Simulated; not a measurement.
**Scatterers in a linear In chain**

Wanted: T(E), conductance and thermopower of the chain with each of a few defects.

Calculated with an electronic-structure code; DFT PBEsol, plane waves, PAW; relaxation of a chain's period, in the first sound run; inputs show where later runs differ.

**1. Starting point**

The cell holds 1 atom: 1 In. Its edges and angles: a = 7.500 Å, b = 7.500 Å, c = 2.641 Å, α = 90.0°, β = 90.0°, γ = 90.0°. Vacuum lies along a and b. The structure's axis is c.

**2. Relaxing the period**

Band widths follow the bond lengths, so the chain is relaxed first. The atoms and the third cell vector are free; the box across stays fixed as vacuum. Moments are seeded so that a magnetic state can form if it lies lower. A Fermi-Dirac smearing is set since the result may be a metal. The pressure printed is a third of the stress's trace over the whole box, vacuum included; only the stress along the axis is relaxed.

Input file input.yaml:

```yaml
crystal:
  lattice:
    - [7.5, 0.0, 0.0]
    - [0.0, 7.5, 0.0]
    - [0.0, 0.0, 2.6412]
  atoms:
    - { symbol: In, position: [0.5, 0.5, 0.0], spin: 0.5 }
magnetization:
  spin_polarized: true
kpoints:
  mp_grid: { grid: [1, 1, 31] }
scf:
  occupations: { method: fermi_dirac, width: 0.05 }
hamiltonian:
  xc: pbesol
relax:
  cell: { fix: [a, b, alpha, beta, gamma] }
  max_steps: 60
```

The run is started by

```sh
> dft run input.yaml --threads 4 --pin off --max-ram 8192MiB --backend cpu --events-out ev --progress --plain --runs-dir out
```

Numbers of over 12 decimals in the logs are rounded to 6 here.

Log:

```text
Engine: dft, aarch64-unknown-linux-gnu
Pseudopotentials: kind: paw
Pseudopotential: In, paw, valence charge 13, recommended cutoff 420 eV (normal), In.paw
Functional definition: PBEsol
  exchange = pbesol_x
  correlation = pbesol_c
Crystal: 1 atoms, lattice volume = 148.567 Å³
Basis set: ecut = 420 eV, 2929 PW (Γ), exchange–correlation on 108×108×36 points (8 copies of the dense FFT grid, shifted against one another)
Bands: 11, of which v1, the nominal top of the filled ones, is band 7 counted from 1 (6 counted from 0)
Symmetry: 16 space group operations
Space group: P4/mmm (ITA 123), of the structure as read, at distance tolerance 5.3e-5 Å
Magnetic group: BNS 123.339 (UNI 999), of the structure as read, at distance tolerance 5.3e-5 Å
k-points: 16 of 31
Non-local potential: In, projectors of the file, l = 0: 2, l = 1: 2, l = 2: 2, l = 3: 2
PAW form: soft (Blöchl's): semilocal exchange-correlation on the pseudo side does not see the compensation charge
PAW frozen core: In, regenerated for the run's functional, and the local potential with it (the file was generated under x = pbe(κ = 0.804, μ = 0.219515), c = pbe(β = 0.066725))
PAW one-centre angular grid: In, 590 points (default); XC on 64 Gauss nodes
Initial density: superposition of atomic densities (neutral atoms: chi_scale 0, normalization atom)
Starting moments: Σ|m| = 0.5 μB on 1 of 1 site
Initial wavefunctions: pseudopotential atomic-orbital guess
Functional: x = pbesol(κ = 0.804, μ = 0.123457), c = pbesol(β = 0.046)
iter 1 solved again at ethr=1.61e-3 eV; its pass at ethr=3.10e-3 eV (dr2=2.09e-1 eV) is discarded
SCF iter   1: F=—  HF=-5523.938040 eV  |F-HF|=—  |Δ(HF+E_count)|=         —  Δρ=1.24e-2 (↑1.24e-2 ↓9.97e-3)  dr2=2.13e-1  dr2_m=1.41e-1  M=0.084 μB ∫|m|=0.084 μB  β_m=0.30  ethr=1.61e-3  ⟨swp⟩=1.0  Hψ=2935  notcnv=0
preconditioner: auto → LDOS  [metal: Δε(μ)=0.071 eV  Ē_g=16.192 eV  σ=0.050 eV  W_gap=0.33  n_scr=12 (ndim 8)  ℏωp=11.0 eV  f_vac=0.601  D(μ)=1.52/eV (n_scr^D=8)]
spin=Collinear: LDOS preconditioning applied to the charge; magnetization (m = ρ↑ − ρ↓) channel mixes plain (no charge-response kernel on spin).
SCF iter   2: F=—  HF=-5523.910000 eV  |F-HF|=—  |Δ(HF+E_count)|=   2.80e-2  Δρ=8.20e-3 (↑8.20e-3 ↓7.58e-3)  dr2=1.04e-1  dr2_m=7.09e-2  M=0.071 μB ∫|m|=0.071 μB  β_m=0.30  ethr=1.61e-3  ⟨swp⟩=1.9  Hψ=430  notcnv=0
SCF iter   3: F=—  HF=-5523.884809 eV  |F-HF|=—  |Δ(HF+E_count)|=   2.52e-2  Δρ=6.04e-3 (↑4.37e-3 ↓6.04e-3)  dr2=1.35e-2  dr2_m=3.56e-2  M=0.061 μB ∫|m|=0.061 μB  β_m=0.30  ethr=8.02e-4  ⟨swp⟩=2.7  Hψ=720  notcnv=0
SCF iter   4: F=—  HF=-5523.889407 eV  |F-HF|=—  |Δ(HF+E_count)|=   4.60e-3  Δρ=3.98e-3 (↑3.98e-3 ↓3.35e-3)  dr2=3.31e-3  dr2_m=1.79e-2  M=0.053 μB ∫|m|=0.054 μB  β_m=0.30  ethr=1.04e-4  ⟨swp⟩=2.1  Hψ=707  notcnv=0
SCF iter   5: F=—  HF=-5523.891261 eV  |F-HF|=—  |Δ(HF+E_count)|=   1.85e-3  Δρ=2.69e-3 (↑2.69e-3 ↓2.51e-3)  dr2=1.25e-3  dr2_m=9.03e-3  M=0.047 μB ∫|m|=0.047 μB  β_m=0.30  ethr=2.55e-5  ⟨swp⟩=2.7  Hψ=566  notcnv=0
SCF iter   6: F=—  HF=-5523.892706 eV  |F-HF|=—  |Δ(HF+E_count)|=   1.44e-3  Δρ=1.83e-3 (↑1.83e-3 ↓1.83e-3)  dr2=6.91e-5  dr2_m=4.55e-3  M=0.041 μB ∫|m|=0.042 μB  β_m=0.30  ethr=9.64e-6  ⟨swp⟩=2.2  Hψ=535  notcnv=0
SCF iter   7: F=—  HF=-5523.893328 eV  |F-HF|=—  |Δ(HF+E_count)|=   6.22e-4  Δρ=1.30e-3 (↑1.30e-3 ↓1.30e-3)  dr2=2.75e-5  dr2_m=2.30e-3  M=0.037 μB ∫|m|=0.037 μB  β_m=0.30  ethr=5.31e-7  ⟨swp⟩=1.8  Hψ=429  notcnv=0
Mixer restart at iter 7: flushing history
spin-set hold released at iteration 7 (site moments contracting): the magnetisation degrees of freedom join the quasi-Newton model from the next iteration; the mixer history was flushed
SCF iter   8: F=—  HF=-5523.893637 eV  |F-HF|=—  |Δ(HF+E_count)|=   3.10e-4  Δρ=9.28e-4 (↑9.28e-4 ↓9.24e-4)  dr2=1.65e-5  dr2_m=1.16e-3  M=0.033 μB ∫|m|=0.033 μB  β_m=0.65  ethr=2.12e-7  ⟨swp⟩=1.2  Hψ=372  notcnv=0
SCF iter   9: F=—  HF=-5523.894063 eV  |F-HF|=—  |Δ(HF+E_count)|=   4.25e-4  Δρ=6.37e-5 (↑5.52e-5 ↓6.37e-5)  dr2=9.72e-7  dr2_m=4.73e-6  M=0.017 μB ∫|m|=0.018 μB  β_m=0.82  ethr=1.27e-7  ⟨swp⟩=2.8  Hψ=679  notcnv=0
SCF iter  10: F=—  HF=-5523.894099 eV  |F-HF|=—  |Δ(HF+E_count)|=   3.61e-5  Δρ=4.39e-5 (↑3.93e-5 ↓4.39e-5)  dr2=2.79e-7  dr2_m=2.34e-6  M=0.012 μB ∫|m|=0.013 μB  β_m=0.91  ethr=7.48e-9  ⟨swp⟩=2.1  Hψ=574  notcnv=0
SCF iter  11: F=—  HF=-5523.894132 eV  |F-HF|=—  |Δ(HF+E_count)|=   3.32e-5  Δρ=6.31e-6 (↑6.31e-6 ↓5.19e-6)  dr2=5.17e-8  dr2_m=3.30e-8  M=0.002 μB ∫|m|=0.002 μB  β_m=0.96  ethr=7.69e-10  ⟨swp⟩=5.8  Hψ=1256  notcnv=0
SCF iter  12: F=—  HF=-5523.894133 eV  |F-HF|=—  |Δ(HF+E_count)|=   5.13e-7  Δρ=2.84e-6 (↑2.84e-6 ↓2.55e-6)  dr2=3.55e-8  dr2_m=2.37e-9  M=0.000 μB ∫|m|=0.000 μB  β_m=0.87  ethr=3.97e-10  ⟨swp⟩=4.2  Hψ=1062  notcnv=0
SCF iter  13: F=—  HF=-5523.894133 eV  |F-HF|=—  |Δ(HF+E_count)|=   2.27e-8  Δρ=1.08e-6 (↑1.08e-6 ↓6.37e-7)  dr2=3.84e-9  dr2_m=4.23e-10  M=0.000 μB ∫|m|=0.000 μB  β_m=0.91  ethr=2.73e-10  ⟨swp⟩=3.8  Hψ=943  notcnv=0
SCF iter  14: F=—  HF=-5523.894133 eV  |F-HF|=—  |Δ(HF+E_count)|=   6.48e-9  Δρ=1.93e-7 (↑1.93e-7 ↓1.13e-7)  dr2=3.70e-10  dr2_m=1.33e-11  M=0.000 μB ∫|m|=0.000 μB  β_m=0.95  ethr=2.95e-11  ⟨swp⟩=3.0  Hψ=871  notcnv=0
SCF iter  15: F=-5523.894133 eV  HF=-5523.894133 eV  |F-HF|=4.55e-12  |Δ(HF+E_count)|=  1.53e-10  Δρ=3.49e-8 (↑3.36e-8 ↓3.49e-8)  dr2=1.38e-11  dr2_m=4.73e-14  M=-0.000 μB ∫|m|=0.000 μB  ethr=2.85e-12  ⟨swp⟩=2.5  Hψ=715  notcnv=0
WARN: the starting moments were not kept: the SCF closed with an absolute magnetisation of 6.8e-7 μB, where they sum to 0.5 μB in size (1 site). That is at most 0.1 of that sum. Measured as dr2_m measures the in/out step, that magnetisation stands 2.2e-14 eV from none, at or under the dr2_threshold of 1.0e-7 eV: it is no larger than a step whose dr2_m would equal this threshold. The system may hold no moment; this SC [...]
SCF 1 converged in 15 iterations: F = -5523.894133 eV  dr2 = 1.38e-11
  greatest PAW one-centre occupation: 0.983 electrons in one spin orbital (limit 2), on the In atom at site 0 (counted from 0), in its partial waves of l = 2
relax step   1: F+E_penalty+E_count = -5523.89413262 eV  Δ(F+E_penalty+E_count) = +0.000e0 eV  max|allowed force component| = 0.000e0 eV/Å  Δτ_max = 0.0000 Å  P = +0.591 GPa  Ω = 148.567 Å³  fix = [a, b, alpha, beta, gamma]  reactions: a +0.194, b +0.194 GPa  (15 SCF iters, dr2 threshold 1.00e-7 eV, accepted)
Crystal: 1 atoms, lattice volume = 152.171 Å³
[...]
SCF iter   9: F=-5523.915299 eV  HF=-5523.915299 eV  |F-HF|=6.26e-10  |Δ(HF+E_count)|=   2.65e-9  Δρ=3.28e-7 (↑3.28e-7 ↓3.26e-7)  dr2=6.86e-13  dr2_m=1.51e-10  M=-0.001 μB ∫|m|=0.001 μB  β_m=0.99  ethr=1.00e-12  ⟨swp⟩=1.0  Hψ=1051  notcnv=0
SCF iter  10: F=-5523.915299 eV  HF=-5523.915299 eV  |F-HF|=1.55e-11  |Δ(HF+E_count)|=   1.29e-8  Δρ=7.34e-8 (↑6.36e-8 ↓7.34e-8)  dr2=1.43e-11  dr2_m=2.01e-12  M=-0.000 μB ∫|m|=0.000 μB  ethr=1.00e-12  ⟨swp⟩=1.0  Hψ=1282  notcnv=0
the starting moments were not kept: the SCF closed with an absolute magnetisation of 1.2e-4 μB, where they sum to 0.5 μB in size (1 site). That is at most 0.1 of that sum. Measured as dr2_m measures the in/out step, that magnetisation stands 8.7e-10 eV from none, at or under the dr2_threshold of 1.0e-7 eV: it is no larger than a step whose dr2_m would equal this threshold.
SCF 3 converged in 10 iterations: F = -5523.915299 eV  dr2 = 1.43e-11
relax step   3: F+E_penalty+E_count = -5523.91529855 eV  Δ(F+E_penalty+E_count) = -3.439e-3 eV  max|allowed force component| = 0.000e0 eV/Å  Δτ_max = 0.0000 Å  P = +0.279 GPa  Ω = 153.555 Å³  energy of the carried Pulay correction = -2.636e-4 eV  fix = [a, b, alpha, beta, gamma]  reactions: a +0.182, b +0.182 GPa  (10 SCF iters, dr2 threshold 1.00e-7 eV, accepted)
[...]
relax step   4: F+E_penalty+E_count = -5523.93072028 eV  Δ(F+E_penalty+E_count) = -1.542e-2 eV  max|allowed force component| = 0.000e0 eV/Å  Δτ_max = 0.0000 Å  P = +0.014 GPa  Ω = 160.798 Å³  energy of the carried Pulay correction = -6.286e-4 eV  fix = [a, b, alpha, beta, gamma]  reactions: a +0.160, b +0.160 GPa  (11 SCF iters, dr2 threshold 1.00e-7 eV, accepted)
[...]
relax step   5: F+E_penalty+E_count = -5523.92971661 eV  Δ(F+E_penalty+E_count) = +1.004e-3 eV  max|allowed force component| = 0.000e0 eV/Å  Δτ_max = 0.0000 Å  P = +0.242 GPa  Ω = 157.569 Å³  energy of the carried Pulay correction = -4.683e-4 eV  fix = [a, b, alpha, beta, gamma]  (13 SCF iters, dr2 threshold 1.00e-7 eV, rejected (line search))
[...]
relax step   6: F+E_penalty+E_count = -5523.93198429 eV  Δ(F+E_penalty+E_count) = -1.264e-3 eV  max|allowed force component| = 0.000e0 eV/Å  Δτ_max = 0.0000 Å  P = +0.103 GPa  Ω = 159.488 Å³  energy of the carried Pulay correction = -5.640e-4 eV  fix = [a, b, alpha, beta, gamma]  reactions: a +0.160, b +0.160 GPa  (12 SCF iters, accepted)
Basis set: ecut = 420 eV, 3145 PW (Γ), exchange–correlation on 108×108×40 points (8 copies of the dense FFT grid, shifted against one another)
Initial wavefunctions: pseudopotential atomic-orbital guess (no wavefunctions were taken with the density)
iter 1 solved again at ethr=3.52e-7 eV; its pass at ethr=3.10e-3 eV (dr2=4.58e-5 eV) is discarded
SCF iter   1: F=—  HF=-5523.932278 eV  |F-HF|=—  |Δ(HF+E_count)|=         —  Δρ=2.33e-5 (↑2.33e-5 ↓2.32e-5)  dr2=6.79e-7  dr2_m=1.10e-12  M=-0.000 μB ∫|m|=0.000 μB  β_m=0.30  ethr=3.52e-7  ⟨swp⟩=2.9  Hψ=3277  notcnv=0
preconditioner: auto → LDOS  [metal: Δε(μ)=0.114 eV  Ē_g=15.749 eV  σ=0.050 eV  W_gap=0.42  n_scr=12 (ndim 8)  ℏωp=10.6 eV  f_vac=0.632  D(μ)=2.14/eV (n_scr^D=8)]
spin=Collinear: LDOS preconditioning applied to the charge; magnetization (m = ρ↑ − ρ↓) channel mixes plain (no charge-response kernel on spin).
SCF iter   2: F=—  HF=-5523.932290 eV  |F-HF|=—  |Δ(HF+E_count)|=   1.20e-5  Δρ=1.51e-5 (↑1.51e-5 ↓1.51e-5)  dr2=2.51e-7  dr2_m=7.76e-13  M=-0.000 μB ∫|m|=0.000 μB  β_m=0.51  ethr=5.22e-9  ⟨swp⟩=2.5  Hψ=570  notcnv=0
SCF iter   3: F=—  HF=-5523.932299 eV  |F-HF|=—  |Δ(HF+E_count)|=   9.10e-6  Δρ=3.17e-6 (↑3.17e-6 ↓3.17e-6)  dr2=1.01e-8  dr2_m=7.81e-13  M=-0.000 μB ∫|m|=0.000 μB  β_m=0.59  ethr=1.93e-9  ⟨swp⟩=2.3  Hψ=574  notcnv=0
SCF iter   4: F=—  HF=-5523.932299 eV  |F-HF|=—  |Δ(HF+E_count)|=   2.68e-7  Δρ=2.71e-7 (↑2.71e-7 ↓2.71e-7)  dr2=1.81e-10  dr2_m=8.21e-13  M=-0.000 μB ∫|m|=0.000 μB  β_m=0.77  ethr=7.79e-11  ⟨swp⟩=2.6  Hψ=576  notcnv=0
SCF iter   5: F=—  HF=-5523.932296 eV  |F-HF|=—  |Δ(HF+E_count)|=   2.90e-6  Δρ=6.98e-8 (↑5.58e-8 ↓6.98e-8)  dr2=1.04e-10  dr2_m=8.77e-13  M=-0.000 μB ∫|m|=0.000 μB  β_m=0.69  ethr=1.39e-12  ⟨swp⟩=3.2  Hψ=654  notcnv=0
SCF iter   6: F=—  HF=-5523.932296 eV  |F-HF|=—  |Δ(HF+E_count)|=  3.23e-10  Δρ=5.40e-8 (↑3.55e-8 ↓5.40e-8)  dr2=5.80e-11  dr2_m=8.94e-13  M=-0.000 μB ∫|m|=0.000 μB  β_m=0.84  ethr=1.00e-12  ⟨swp⟩=1.3  Hψ=370  notcnv=0
SCF iter   7: F=-5523.932296 eV  HF=-5523.932296 eV  |F-HF|=3.64e-12  |Δ(HF+E_count)|=  2.38e-10  Δρ=3.27e-8 (↑2.29e-8 ↓3.27e-8)  dr2=3.17e-12  dr2_m=1.01e-12  M=-0.000 μB ∫|m|=0.000 μB  ethr=1.00e-12  ⟨swp⟩=3.6  Hψ=1342  notcnv=0
the starting moments were not kept: the SCF closed with an absolute magnetisation of 1.4e-4 μB, where they sum to 0.5 μB in size (1 site). That is at most 0.1 of that sum.
SCF 7 converged in 7 iterations: F = -5523.932296 eV  dr2 = 3.17e-12
relax step   7: F+E_penalty+E_count = -5523.93229608 eV  Δ(F+E_penalty+E_count) = -3.118e-4 eV  max|allowed force component| = 0.000e0 eV/Å  Δτ_max = 0.0000 Å  P = +0.100 GPa  Ω = 159.488 Å³  fix = [a, b, alpha, beta, gamma]  reactions: a +0.159, b +0.159 GPa  stress off target by 1.81e-2 GPa on what of the cell is left free  SCF on the basis re-selected at this cell (its energy is not comparable with the rows above)  (7 SCF iters)
basis re-selected at this cell: Δ(F+E_penalty+E_count) = -3.118e-4 eV, ΔP = -0.003 GPa vs the last step (what re-selecting the basis moved, of the pressure what is left beyond the Pulay correction that the steps carried, after the strain that the cell walked since its last selection, with what the two solves' SCF thresholds leave and, on support functions, any second-order correction that the steps lacked; it is no measure of the basis error at this ecutwfc). The dense FFT grid was sized anew with the basis: this SCF ran on 54×54×20 points, the steps before it on 54×54×18, so part of this shift can come from that change (see relax.cell in the input reference). [rest of the remark cut]
SCF converged after 7 iterations
Magnetization: -0.0001 μB (6.4999 up, 6.5001 down)
Absolute magnetization: 0.0001 μB (∫|ρ↑−ρ↓|, with the PAW one-centre terms)
Spin contamination: 0.0000 ħ² per cell (⟨S²⟩ above its minimum at these occupations)
Per-site moments (μB) at R_I (Å): [(-2.7625541157822906e-5, 1.169577)]
Free energy (F): -5523.932296 eV
Harris-Foulkes:  -5523.932296 eV  (|F-HF|=3.64e-12)
Internal energy: -5523.914694 eV  (E = F + TS)
E sigma→0 (E₀):  -5523.923495 eV
Entropy (-TS):   -0.017602 eV (-17.602 meV/atom)
Fermi energy:    -1.231428 eV
--- Per-component energies (eV) ---
  E_band       = -173.870095
  E_kinetic    = 240.514642
  E_local      = -2512.312301  (includes V_loc(G=0)·N_el)
  E_nonlocal   = 366.846609
  E_hartree    = 1063.140254
  E_xc         = -212.774420
  E_vxc        = -98.541248  (∫ρ·V_xc dr)
  E_paw        = -4080.140332  (= ΣΔE_a)
  E_vpaw       = -296.658231  (= ΣTr[D̂ρ^β])
  E_aug_tail   = 0.000025  (compensation charges beyond the density's cutoff)
  E_ewald      = -389.425074
  E_core_change = 0.235902  (= ΣΔE_core)
  E_smearing   = -0.017602  (= −TS)
  E_closure    = -0.000000  (closes the sum)
  Σ components = -5523.932296   (vs F -5523.932296, Δ=0.00e0)
--- Forces (eV/Å), atoms counted from 1 ---
  atom   1  In     0.00000000     0.00000000     0.00000000
  max |Σ_I F_I| component: 1.01e-28 eV/Å
--- Stress (GPa, compression-positive) ---
        0.158658       0.000000       0.000000
        0.000000       0.158658       0.000000
        0.000000       0.000000      -0.018059
  P = ⅓ Tr σ = 0.0998 GPa (0.998 kbar)
--- Relaxed structure (6 steps of the walk, 5 accepted, 1 SCFs on fresh bases) ---
  F+E_penalty+E_count = -5523.93229608 eV   max|allowed force component| = 0.000e0 eV/Å   (the final SCF, on the basis selected at the relaxed cell)
  cell:  # Å, volume = 159.4878 Å³
    - [7.5, 0.0, 0.0]
    - [0.0, 7.5, 0.0]
    - [0.0, 0.0, 2.835338]
  atoms:
    - { symbol: In, position: [0.5, 0.5, 0.0] }
```

The job ended after 9.7 s (4 threads of Arm Neoverse V2, shared host; peak memory 0.41 GiB).

Relaxation path:

```
step  energy less that of the first step (eV)  largest force component (eV/Å)  pressure (GPa)  volume (Å³)
   1                                   0.0000                          0.0000            0.59       148.57
   2                                  -0.0177                          0.0000            0.26       152.17
   3                                  -0.0212                          0.0000            0.28       153.56
   4                                  -0.0366                          0.0000            0.01       160.80
   5                                  -0.0356                          0.0000            0.24       157.57
   6                                  -0.0379                          0.0000            0.10       159.49
  7*                                  -0.0382                          0.0000            0.10       159.49
```

Relaxation steps marked * repeat the geometry before them on a plane-wave basis chosen anew for their cell, so energy and pressure can jump there. Relaxation step 5 was tried and not accepted.

```csv
cell as run,before,after,change
c (Å),2.641,2.835,+7.4 %
```

The relaxed structure:

```cif
data_structure
_symmetry_space_group_name_H-M 'P 1'
_symmetry_Int_Tables_number 1
_cell_length_a 7.5000
_cell_length_b 7.5000
_cell_length_c 2.8353
_cell_angle_alpha 90.000
_cell_angle_beta 90.000
_cell_angle_gamma 90.000
_cell_volume 159.49
loop_
_atom_site_label
_atom_site_type_symbol
_atom_site_fract_x
_atom_site_fract_y
_atom_site_fract_z
_atom_site_occupancy
In1 In 0.50000 0.50000 0.00000 1
```

Numbers from this step:

```
energy at zero smearing    : -5523.9235 eV
cell length along the wire : 2.835 Å
```

The cell's length comes to 2.835 Å with no moment.

(Part 1 of 5 ends here.)

[Logs are printed without paths, hosts, clocks, repeated set-up lines and the standing remarks that a program may print on its own settings, such as how far it seeks lower states.]

[Hosts, paths, dates, database ids (printed as entryN), source tags and the programs' standing remarks are cut or masked in the printed files.]
